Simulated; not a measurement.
# Au/LiH/Au: the effect of an inserted layer, part 3 of 6

What does a monolayer at the interface do to tunnelling in Au/LiH/Au? Both electrodes are Au fcc(111); the barrier is LiH rock salt(111) (Li and Li faces). In the first transport cell, after relaxation, the nearest pair of electrode and barrier is Au–Li at 2.46 Å, along the normal, at the lower face and Au–Li at 2.46 Å, along the normal, at the upper one. Added layers are forced onto the same net, whatever their own spacing. All share a net of side 2.942 Å, which strains the lower electrode by +0.0 % and the barrier by +3.8 %, against typed lattice constants near PBE's. The first steps treat the bulk electrodes alone.

PBE DFT, plane waves, PAW files (the session's first sound run).

So far. Step 3 (Relaxation, 17 atoms, spin none): The largest force component on a free atom ends at 0.014 eV/Å. The work functions of the outer faces are 5.20 and 5.20 eV.

### 4. The open system: T(E), inserted clean, atomic planes in the barrier 9

This step: PBE DFT, plane waves, PAW files; ballistic transmission by layer matching between semi-infinite leads.

System of this step: Au/LiH/Au. The cell holds 25 atoms: 16 Au, 5 Li and 4 H. Cell: a = 2.942 Å, b = 2.942 Å, c = 61.835 Å, α = 90.0°, β = 90.0°, γ = 120.0°. Regions: left electrode, 8 atoms (8 Au); barrier, 9 atoms (5 Li and 4 H); right electrode, 8 atoms (8 Au). Vacuum lies along c.

The relaxed core is set between ideal electrode layers (this cell holds 9 atomic planes between the electrodes; where that differs from the relaxed slab, whole periods were copied in or cut out without a new relaxation), which the solver continues as semi-infinite leads. A wide energy window on a coarse mesh (18×18) shows where the Fermi level lies against the barrier's bands; the projected density of states shows how far the metals' states reach in.

Contents of input.yaml:

```yaml
crystal:
  lattice:
    - [2.942, 0.0, 0.0]
    - [-1.471, 2.5478467379, 0.0]
    - [0.0, 0.0, 61.8352664678]
  atoms:
    - { symbol: Au, position: [0.66666667, 0.33333333, 0.113204008] }
    - { symbol: Au, position: [0.0, 0.0, 0.1519516168] }
    - { symbol: Au, position: [0.33333333, 0.66666667, 0.1906992256] }
    - { symbol: Au, position: [0.66666667, 0.33333333, 0.2294468345] }
    - { symbol: Au, position: [0.0, 0.0, 0.2681944433] }
    - { symbol: Au, position: [0.33333333, 0.66666667, 0.3069420521] }
    - { symbol: Au, position: [0.66666667, 0.33333333, 0.3456896609] }
    - { symbol: Au, position: [0.0, 0.0, 0.3857368071] }
    - { symbol: Li, position: [0.0, 0.0, 0.425595954] }
    - { symbol: H, position: [0.33333333, 0.66666667, 0.4437346822] }
    - { symbol: Li, position: [0.66666667, 0.33333333, 0.4628191904] }
    - { symbol: H, position: [0.0, 0.0, 0.4812804382] }
    - { symbol: Li, position: [0.33333333, 0.66666667, 0.500000484] }
    - { symbol: H, position: [0.66666667, 0.33333333, 0.5187205431] }
    - { symbol: Li, position: [0.0, 0.0, 0.5371817947] }
    - { symbol: H, position: [0.33333333, 0.66666667, 0.5562663795] }
    - { symbol: Li, position: [0.66666667, 0.33333333, 0.5744050699] }
    - { symbol: Au, position: [0.66666667, 0.33333333, 0.6142639699] }
    - { symbol: Au, position: [0.0, 0.0, 0.6543103391] }
    - { symbol: Au, position: [0.33333333, 0.66666667, 0.6930579479] }
    - { symbol: Au, position: [0.66666667, 0.33333333, 0.7318055567] }
    - { symbol: Au, position: [0.0, 0.0, 0.7705531655] }
    - { symbol: Au, position: [0.33333333, 0.66666667, 0.8093007744] }
    - { symbol: Au, position: [0.66666667, 0.33333333, 0.8480483832] }
    - { symbol: Au, position: [0.0, 0.0, 0.886795992] }
kpoints:
  mp_grid: { grid: [12, 12, 1] }
scf:
  occupations: { method: fermi_dirac, width: 0.1 }
  max_iter: 150
hamiltonian:
  xc: pbe
output:
  transmission:
    kmesh: [18, 18]
    e_range: [-2.5, 2.5]
    de: 0.1
    leads: [[3, 4], [21, 22]]
  dos: { projected: true, e_range: [-6, 5], de: 0.05 }
  write_potential: true
  write_density: true
  volumetric_format: npy
```

The run is started by

```
$ dft run input.yaml --threads 4 --pin off --max-ram 10240MiB --backend cpu --events-out ev --progress --plain --runs-dir out
```

Numbers of over 12 decimals in the logs are rounded to 6 here.

Log:

```text
Warning: the atoms were moved onto the symmetric positions of the space group found under crystal.symmetry.tolerance 1.0e-5 (fractional; no operation is sought that the atoms, as they stand in a round, miss by more than twice it, and no atom is moved by as much as it), and the run uses the moved positions. Before a round's move an operation carried an atom to 3.94e-5 Å from where it should land, the largest such dist [...]
[...]
Crystal: 25 atoms, lattice volume = 463.503 Å³
Basis set: ecut = 420 eV, 8919 PW (Γ)
Bands: 194, of which v1, the nominal top of the filled ones, is band 162 counted from 1 (161 counted from 0)
Symmetry: 12 space group operations
[...]
k-points: 19 of 144
[...]
SCF iter   1: F=—  HF=-211479.229873 eV  |F-HF|=—  |Δ(HF+E_count)|=         —  Δρ=3.48e-3  dr2=3.61e0  ethr=1.77e-3  ⟨swp⟩=5.7  Hψ=13534  notcnv=0  defer=215
[...]
SCF iter   9: F=-211479.136598 eV  HF=-211479.136599 eV  |F-HF|=6.92e-8  |Δ(HF+E_count)|=   3.75e-9  Δρ=2.33e-6  dr2=8.02e-8  ethr=3.10e-11  ⟨swp⟩=14.3  Hψ=18328  notcnv=0
SCF 1 converged in 9 iterations: F = -211479.136598 eV  dr2 = 8.02e-8
[...]
transmission: 205 of 2035 steps passed
transmission: 409 of 2035 steps passed
[...]
transmission: 2035 of 2035 steps passed
WARN: The output density's exchange-correlation potential varies sharply where the density is thin. Do not read a vacuum level from v_tot or v_xc, or from such a field of the output density. On a cell that repeats whose density bears no net charge and no dipole along the vacuum's axis use v_es (v_loc + v_h of the components); under efield.dipole_correction with no amplitude use v_es + v_field, which holds any externa [...]
SCF converged after 9 iterations
Free energy (F): -211479.136598 eV
[...]
Internal energy: -211478.941003 eV  (E = F + TS)
E sigma→0 (E₀):  -211479.038801 eV
Entropy (-TS):   -0.195595 eV (-7.824 meV/atom)
Fermi energy:    11.455563 eV
[...]
--- Band table (eV; the first three rows and the last of 19) ---
  k-point 0: bands = [... 158 lower, 9.1278, 9.3845, 9.3845, 9.3845, 9.3845, 9.5366, 9.5366, 9.5366, ... 28 higher]
  k-point 1: bands = [... 158 lower, 9.1356, 9.3756, 9.3779, 9.3938, 9.3938, 9.5481, 9.5481, 9.9870, ... 28 higher]
  k-point 2: bands = [... 158 lower, 9.2908, 9.4149, 9.4149, 9.5768, 9.5769, 9.9526, 9.9557, 10.8196, ... 28 higher]
  k-point 18: bands = [... 158 lower, 13.8410, 13.8415, 13.8855, 13.9406, 13.9406, 13.9722, 13.9883, 14.0500, ... 28 higher]
--- Transmission ---
  basis      : 61 plane waves across, 55 finite elements along
  points     : 37, standing for a mesh of 18 x 18
  energies   : 51 from -2.500000 to 2.500000 eV about the Fermi level, 0.100000 eV apart; the leads are filled to 0.000000 eV, and channels, transmission and decay are at 0.000000 eV
  crystal 0  : Au1, at the sites [3, 4], period 2.3960 Å, over 16.77 Å; its Hamiltonian steps by up to 22.1 meV
    offset         : up to 0.0000 Å between an atom of the period and one for which it stands
    channels       : 8.055556e-1 a spin
    conductance    : none, the energies end too early or step too widely for 300 K: set another output.transmission.e_range or a lower de, or, where they end at an eighth of basis.ecutwfc, a higher one
    slowest decay  : 0.0639 /Å at (0.0556, 0.0000)
[...]
channels       : 8.055556e-1 a spin
[...]
slowest decay  : 0.0645 /Å at (0.0556, 0.0000)
  junction   : crystal 0 to crystal 1, 14.69 to 45.75 Å
    transmission   : 2.458537e-2 a spin
[...]
```

It took 82 s on 4 threads of Arm Neoverse V2, shared host; peak memory 3 GiB.

In the SCF lines HF is the Harris–Foulkes energy and dr2 the Hartree energy of the density residual, in eV; the loop may stop once dr2 is under the threshold and the program's other checks hold. Hψ counts applications of the Hamiltonian.

Numbers from this step:

```
free energy                                         : -211479.1366 eV
Fermi energy                                        : 11.46 eV
level to which the leads are filled                 : 0 eV from the Fermi level
transmission at the Fermi level (a spin, zone mean) : 0.02459
channels of the lower lead                          : 0.8056
channels of the upper lead                          : 0.8056
potential step in the lower lead                    : 22.1 meV
potential step in the upper lead                    : 22.1 meV
```

One spin. Transmission, zone mean against energy, zero at the Fermi level:

energy (eV), transmission, zone mean and a bar:
```
    -2.50      0.001 
    -2.30      0.000 
    -2.20      0.000 
    -2.00      0.000 
    -1.80      0.000 
    -1.60      0.000 
    -1.50      0.000 
    -1.30      0.000 
    -1.10      0.000 
    -0.90      0.000 
    -0.80      0.001 
    -0.60      0.001 
    -0.40      0.002 
    -0.30      0.004 
    -0.10      0.014 #
     0.00      0.025 ##
     0.10      0.038 ###
     0.30      0.057 #####
     0.40      0.066 ######
     0.60      0.116 ##########
     0.80      0.176 ################
     0.90      0.169 ###############
     1.10      0.210 ###################
     1.30      0.229 ####################
     1.50      0.264 #######################
     1.60      0.292 ##########################
     1.80      0.315 ############################
     2.00      0.252 ######################
     2.20      0.278 #########################
     2.30      0.290 ##########################
     2.50      0.340 ##############################
```

One spin. Open channels, zone mean against energy, zero at the Fermi level:

```tsv
energy (eV)	lower lead	upper lead
-2.50	1.83	1.80
-2.30	1.76	1.76
-2.00	1.98	1.98
-1.80	1.06	1.06
-1.50	0.522	0.522
-1.30	0.577	0.577
-1.10	0.614	0.614
-0.80	0.670	0.670
-0.60	0.676	0.676
-0.40	0.713	0.713
-0.10	0.806	0.806
0.00	0.806	0.806
0.10	0.806	0.806
0.40	0.806	0.806
0.60	0.861	0.861
0.80	0.880	0.880
1.10	0.880	0.880
1.30	0.870	0.870
1.50	0.870	0.870
1.80	0.889	0.889
2.00	0.889	0.889
2.30	0.796	0.796
2.50	0.815	0.815
```

Transmission over k1 and k2. At 0.0000 eV from the Fermi level; zeros and values more than six decades under the largest are shown at that floor.

log10 of the mean of each cell; the least values stand at a floor. Values, 12 rows by 16 columns:
```
-0.6 -1.5 -2.3 -2.9 -3.4 -3.4 -2.9 -2.2 -1.2 -0.7 -1.7 -6.2 -6.2 -6.2 -6.2 -6.2
-1.5 -2.4 -2.9 -3.2 -3.4 -3.4 -3.4 -3.2 -2.8 -2.0 -1.7 -2.4 -6.2 -6.2 -6.2 -6.2
-3.2 -3.3 -3.4 -3.3 -3.3 -3.2 -3.2 -3.2 -3.3 -3.3 -3.3 -3.3 -3.4 -4.1 -6.2 -6.2
-2.2 -3.4 -3.5 -3.3 -3.2 -3.0 -2.9 -2.9 -3.0 -3.2 -3.3 -3.5 -3.3 -2.4 -2.8 -6.2
-0.8 -2.5 -3.3 -3.3 -3.1 -2.9 -2.7 -2.8 -2.8 -2.8 -3.0 -3.2 -3.3 -2.9 -1.3 -0.9
-0.3 -1.5 -2.9 -3.3 -3.2 -2.9 -2.7 -3.6 -4.1 -3.0 -2.8 -3.0 -3.3 -3.2 -2.4 -0.9
-0.6 -0.7 -1.6 -3.0 -3.3 -3.2 -2.9 -2.7 -3.1 -2.9 -2.7 -2.9 -3.2 -3.3 -3.2 -2.2
-1.5 -2.2 -1.7 -2.4 -3.4 -3.4 -3.2 -3.0 -2.8 -2.7 -2.8 -2.9 -3.2 -3.4 -3.4 -3.0
-3.2 -6.2 -6.2 -3.7 -3.4 -3.4 -3.4 -3.3 -3.2 -3.1 -3.1 -3.1 -3.2 -3.3 -3.4 -3.4
-2.2 -6.2 -6.2 -6.2 -3.9 -2.4 -2.6 -3.1 -3.3 -3.3 -3.4 -3.4 -3.3 -3.3 -3.2 -2.8
-0.8 -6.2 -6.2 -6.2 -6.2 -6.2 -1.4 -0.9 -1.7 -2.5 -3.1 -3.5 -3.4 -3.0 -2.4 -1.7
-0.3 -0.7 -1.4 -2.4 -3.4 -2.4 -1.3 -0.5 -0.4 -0.7 -1.4 -2.4 -3.2 -2.3 -1.3 -0.6
```
Columns: k1 (b1) from -0.5 to 0.444; rows upwards: k2 (b2) from -0.5 to 0.444.

Open channels of the lower lead over k1 and k2. At 0.0000 eV from the Fermi level.

Ten even steps from '0' (0.00) to '9' (1.00):
```
999999999990000000
999999999999000000
999999999999900000
999999999999990000
999999999999999000
999999999999999900
999999999999999990
999999990099999999
999999990009999999
999999999009999999
909999999999999999
900999999999999999
900099999999999999
900009999999999999
900000999999999999
900000099999999999
900000009999999999
999999999999999999
```
Columns: k1 (b1) from -0.5 to 0.444; rows upwards: k2 (b2) from -0.5 to 0.444.

Projected DOS an atom over height of the atomic layer and energy from the Fermi level. Layers: Au Au Au Au Au Au Au Au Li H Li H Li H Li H Li Au Au Au Au Au Au Au Au; projections on atoms miss part of the total, and the computed bands can run out at the top of the range; a column is the mean of 2 neighbouring layers, the last of those left over.

Ten even steps from '_' (0.00 states/eV) to '@' (3.08 states/eV), each cell a mean:
```
__________________________
__________________________
__________________________
__________________________
__________________________
__________________________
__________________________
__________________________
__________________________
__________________________
__________________________
__________________________
..______________________..
****++--________..++++****
%%**##**________::##****@@
##**++%%________==****++@@
******##________==******%%
%%****%%__....__==******@@
%%@@@@@@..____..++@@@@@@##
++******..______--******++
======++____..__::++==++==
++******________::******==
```
Columns: height of the atomic layer (Å) from 8.2 to 54.8 (not evenly spaced); rows upwards: energy from the Fermi level (eV) from -6 to 5.

At the Fermi level the transmission is 0.025, as a zone mean for one spin on this coarse mesh. At the Fermi level the layers of this cell's barrier hold from 0.0031 to 0.099 states an eV and atom. In the worse lead the potential repeats within 22 meV, which the program lets pass.

### 5. Conductance, inserted clean, atomic planes in the barrier 9

The conductance needs T(E) within ten thermal energies of the Fermi level, on steps under 1.5 kT, and a finer mesh (36×36), since the current can rest on few wavevectors.

Edit input.yaml of step 4 so:

```diff
@@ -40,9 +40,5 @@
   transmission:
-    kmesh: [18, 18]
-    e_range: [-2.5, 2.5]
-    de: 0.1
+    kmesh: [36, 36]
+    e_range: [-0.26, 0.27]
+    de: 0.0375
     leads: [[3, 4], [21, 22]]
-  dos: { projected: true, e_range: [-6, 5], de: 0.05 }
-  write_potential: true
-  write_density: true
-  volumetric_format: npy
```

Log:

```text
[...]
Crystal: 25 atoms, lattice volume = 463.503 Å³
Basis set: ecut = 420 eV, 8919 PW (Γ)
Bands: 194, of which v1, the nominal top of the filled ones, is band 162 counted from 1 (161 counted from 0)
Symmetry: 12 space group operations
[...]
k-points: 19 of 144
[...]
SCF iter   1: F=—  HF=-211479.229873 eV  |F-HF|=—  |Δ(HF+E_count)|=         —  Δρ=3.48e-3  dr2=3.61e0  ethr=1.77e-3  ⟨swp⟩=5.7  Hψ=13534  notcnv=0  defer=215
[...]
SCF iter   9: F=-211479.136598 eV  HF=-211479.136599 eV  |F-HF|=6.92e-8  |Δ(HF+E_count)|=   3.75e-9  Δρ=2.33e-6  dr2=8.02e-8  ethr=3.10e-11  ⟨swp⟩=14.3  Hψ=18328  notcnv=0
SCF 1 converged in 9 iterations: F = -211479.136598 eV  dr2 = 8.02e-8
[...]
transmission: 686 of 6858 steps passed
transmission: 1372 of 6858 steps passed
[...]
transmission: 6858 of 6858 steps passed
SCF converged after 9 iterations
Free energy (F): -211479.136598 eV
[...]
Internal energy: -211478.941003 eV  (E = F + TS)
E sigma→0 (E₀):  -211479.038801 eV
Entropy (-TS):   -0.195595 eV (-7.824 meV/atom)
Fermi energy:    11.455563 eV
[...]
--- Band table (eV; the first three rows and the last of 19) ---
  k-point 0: bands = [... 158 lower, 9.1278, 9.3845, 9.3845, 9.3845, 9.3845, 9.5366, 9.5366, 9.5366, ... 28 higher]
  k-point 1: bands = [... 158 lower, 9.1356, 9.3756, 9.3779, 9.3938, 9.3938, 9.5481, 9.5481, 9.9870, ... 28 higher]
  k-point 2: bands = [... 158 lower, 9.2908, 9.4149, 9.4149, 9.5768, 9.5769, 9.9526, 9.9557, 10.8196, ... 28 higher]
  k-point 18: bands = [... 158 lower, 13.8410, 13.8415, 13.8855, 13.9406, 13.9406, 13.9722, 13.9883, 14.0500, ... 28 higher]
--- Transmission ---
  basis      : 61 plane waves across, 54 finite elements along
  points     : 127, standing for a mesh of 36 x 36
  filling    : by the input's occupations and mesh, since the crystals that have channels conduct as metals do. If one of these is a semiconductor, that mesh has misplaced its level
[...]
filled         : 69.9 meV under the level at which it is neutral
    channels       : 7.893519e-1 a spin
    conductance    : 8.1462e14 S/m² at 300 K; may be off by some 0.0 % by where its bands' edges are placed, 2.5 % from the k-mesh, 0.8 % from the distance to neutral
    slowest decay  : 0.0643 /Å at (0.0556, 0.0000)
[...]
filled         : 68.2 meV under the level at which it is neutral
    channels       : 7.893519e-1 a spin
[...]
slowest decay  : 0.0649 /Å at (0.0556, 0.0000)
  junction   : crystal 0 to crystal 1, 14.69 to 45.75 Å
    transmission   : 2.623126e-2 a spin
    conductance    : 2.6791e13 S/m² at 300 K (2.5704e13 on every other point, 2.6745e13 on every other energy)
    error estimate : 0.2 % from the energy spacing and 0.0 % from band edges of the leads and from resonances (wavevectors taken as independent; lower de), 16.4 % from the k-mesh, 28.4 % from the steps of its leads' Hamiltonians or their offsets (lay more layers), 44.3 % from the distance to neutral
    resistance     : 3.6099e-2 Ω µm² beyond half of each lead's own
```

The job ended after 2 min (4 threads; peak memory 2.5 GiB).

This step gave:

```yaml
transmission_at_the_fermi_level_a_spin_zone_mean: 0.02623
channels_of_the_lower_lead: 0.7894
channels_of_the_upper_lead: 0.7894
ballistic_conductance_of_the_lower_lead: 8.15e14 S/m²
ballistic_conductance_of_the_upper_lead: 8.15e14 S/m²
junction_conductance: 2.68e13 S/m²
error_estimates_by_source_in_the_log_s_order: 0.2, 0, 16.4, 28.4, 44.3 %
resistance_area_product_beyond_the_leads: 0.03610 Ω um²
```

One spin. Table of transmission, zone mean by energy, zero at the Fermi level:

```tsv
energy (eV)	transmission, zone mean
-0.260	0.00466
-0.223	0.00591
-0.185	0.00748
-0.147	0.00942
-0.110	0.0118
-0.072	0.0148
-0.035	0.0189
0.003	0.0262
0.040	0.0331
0.077	0.0384
0.115	0.0441
0.152	0.0527
0.190	0.0583
0.228	0.0630
0.265	0.0675
```

One spin. The open channels, zone mean by energy, zero at the Fermi level:

```tsv
energy (eV)	lower lead	upper lead
-0.260	0.785	0.785
-0.223	0.785	0.785
-0.185	0.785	0.780
-0.147	0.780	0.780
-0.110	0.780	0.780
-0.072	0.780	0.780
-0.035	0.789	0.789
0.003	0.789	0.789
0.040	0.789	0.789
0.077	0.789	0.789
0.115	0.808	0.808
0.152	0.836	0.836
0.190	0.836	0.836
0.228	0.836	0.836
0.265	0.831	0.831
```

Transmission over k1 and k2. At 0.0025 eV from the Fermi level; zeros and values more than six decades under the largest are shown at that floor.

log10 of the mean of each cell; the least values stand at a floor. Values, 12 rows by 16 columns:
```
-0.5 -1.3 -2.2 -3.0 -3.5 -3.0 -2.3 -1.3 -0.6 -0.6 -6.2 -6.2 -6.2 -6.2 -6.2 -0.7
-1.6 -2.5 -3.0 -3.3 -3.4 -3.5 -3.4 -3.1 -2.7 -1.9 -1.9 -3.4 -6.2 -6.2 -6.2 -6.2
-3.0 -3.3 -3.3 -3.3 -3.3 -3.2 -3.2 -3.3 -3.3 -3.3 -3.2 -3.1 -4.7 -6.2 -6.2 -6.2
-2.6 -3.5 -3.5 -3.3 -3.1 -3.0 -2.9 -2.9 -3.1 -3.2 -3.4 -3.5 -3.2 -2.7 -6.2 -6.2
-1.3 -2.9 -3.4 -3.3 -3.1 -2.8 -2.7 -2.7 -2.7 -2.9 -3.1 -3.4 -3.3 -2.3 -1.4 -0.9
-0.5 -1.9 -3.1 -3.3 -3.1 -2.8 -2.7 -3.8 -3.6 -2.8 -2.8 -3.1 -3.3 -3.1 -1.9 -0.5
-0.4 -0.8 -2.4 -3.3 -3.3 -3.1 -2.8 -2.8 -3.3 -2.9 -2.7 -3.0 -3.2 -3.3 -2.8 -1.2
-1.7 -2.2 -1.9 -2.9 -3.4 -3.3 -3.1 -2.9 -2.7 -2.7 -2.8 -3.0 -3.2 -3.4 -3.4 -2.5
-3.3 -6.2 -6.2 -3.2 -3.6 -3.5 -3.4 -3.2 -3.1 -3.0 -3.0 -3.1 -3.2 -3.4 -3.5 -3.4
-2.7 -6.2 -6.2 -6.2 -3.6 -2.6 -2.9 -3.2 -3.3 -3.3 -3.3 -3.3 -3.3 -3.3 -3.2 -2.8
-1.3 -6.2 -6.2 -6.2 -6.2 -2.7 -1.4 -1.6 -2.5 -3.1 -3.4 -3.5 -3.4 -3.0 -2.5 -1.7
-0.3 -0.9 -1.9 -3.1 -3.7 -2.4 -0.9 -0.4 -0.5 -1.0 -1.9 -2.9 -3.2 -2.2 -1.3 -0.5
```
Columns: k1 (b1) from -0.5 to 0.472; rows upwards: k2 (b2) from -0.5 to 0.472.

G = 2.7e13 S/m² (1/G = 0.0373 Ω µm²). The largest error estimate is 44 %, from the leads' distance from neutrality. In the worse lead the potential repeats within 22 meV, which the program lets pass, though it still puts 28 % of error on the junction's conductance through them. By hand, Landauer's formula with T at one energy: G = (e²/h) ΣT / A = 3.874e-5 S × 0.0525 / 7.496 Å² = 2.7e13 S/m², with T summed over both spins. The printed value averages T over the Fermi window and is 0.99 times this.

[end of part 3 of 6]

[Logs are printed without paths, hosts, clocks, repeated set-up lines and the standing remarks that a program may print on its own settings, such as how far it seeks lower states.]

[Hosts, paths, dates, database ids (printed as entryN), source tags and the programs' standing remarks are cut or masked in the printed files.]
